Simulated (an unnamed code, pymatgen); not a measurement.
# SrZn₃: calculated diffraction lines

Space group P6_3/mmc (no. 194), a = 7.1086 Å, c = 4.2965 Å.

```
site  atom       x       y    z
  2c    Sr     2/3     1/3  3/4
  6h    Zn  0.7435  0.8717  3/4
```

The structure is made up (other elements in a known structure type) and was relaxed with DFT (PBE) in that symmetry; it need not be stable.

Q: Which lines appear with Cu Kα (mean) X-rays, λ = 1.54184 Å between 5° and 75°, and how strong are they (lines of intensity 2 or more; isotropic B of 0.72 Å² (Sr) and 1.05 Å² (Zn))?

```
2θ (°)   d (Å)      I  hkl
14.388  6.1562   26.3  100
25.054  3.5543    7.4  110
25.278  3.5233   10.4  101
29.009  3.0781   26.3  200
35.889  2.5022  100.0  201
38.698  2.3268   19.5  210
42.061  2.1482   18.6  002
44.678  2.0283    2.6  102
49.206  1.8517   19.8  301
49.583  1.8385    2.1  112
51.417  1.7771   10.1  220
51.904  1.7616    9.1  202
58.137  1.5867   15.6  311
58.473  1.5784   10.1  212
60.120  1.5391    2.5  400
64.291  1.4489    3.1  401
66.165  1.4123    4.2  320
68.526  1.3693    7.5  222
70.141  1.3417    3.0  321
72.841  1.2985    9.6  203
73.920  1.2822    2.3  411
```

The strongest lines are 201 at 35.89°, 200 at 29.01° and 100 at 14.39°. These are simulated lines (pymatgen; kinematic powder X-ray diffraction, neutral independent atoms without anomalous dispersion, Lorentz-polarisation factor of an unpolarised beam without monochromator).

Intensity goes as |F|² × multiplicity × Lorentz-polarisation factor, with F = Σ f exp(−B s²) × Σ exp 2πi(hx + ky + lz) over the elements, s = sin θ/λ (f in electrons):

| hkl | s (Å⁻¹) | Sr: f·T × phase sum | Zn: f·T × phase sum | abs F | m | LP | I |
| --- | --- | --- | --- | --- | --- | --- | --- |
| 201 | 0.200 | 29.11 × (1.73) | 23.31 × (4.16) | 147.4 | 12 | 18.3 | 100.0 |
| 101 | 0.142 | 32.09 × (-1.73) | 25.87 × (0.89) | 32.6 | 12 | 38.9 | 10.4 |
| 212 | 0.317 | 23.54 × (1.00) | 18.10 × (1.87) | 57.4 | 24 | 6.1 | 10.1 |

For 201, |F| is 74 % of what all atoms in phase would give; for 101 it is 15 %.

Run times and hardware (SrZn3), all on 4 threads of Arm Neoverse V2, shared host:

| program | run | level | atoms | k-mesh | cutoff | wall time |
| --- | --- | --- | --- | --- | --- | --- |
| pymatgen | X-ray powder pattern | – | – | – | – | 1.2 s |
| unnamed code | cell relaxation | PBE | 8 | 5×5×6 | 420 eV | 45 s |

[Logs are printed without paths, hosts, clocks, repeated set-up lines and the standing remarks that a program may print on its own settings, such as how far it seeks lower states.]

[A formula made up here can match a known compound.]
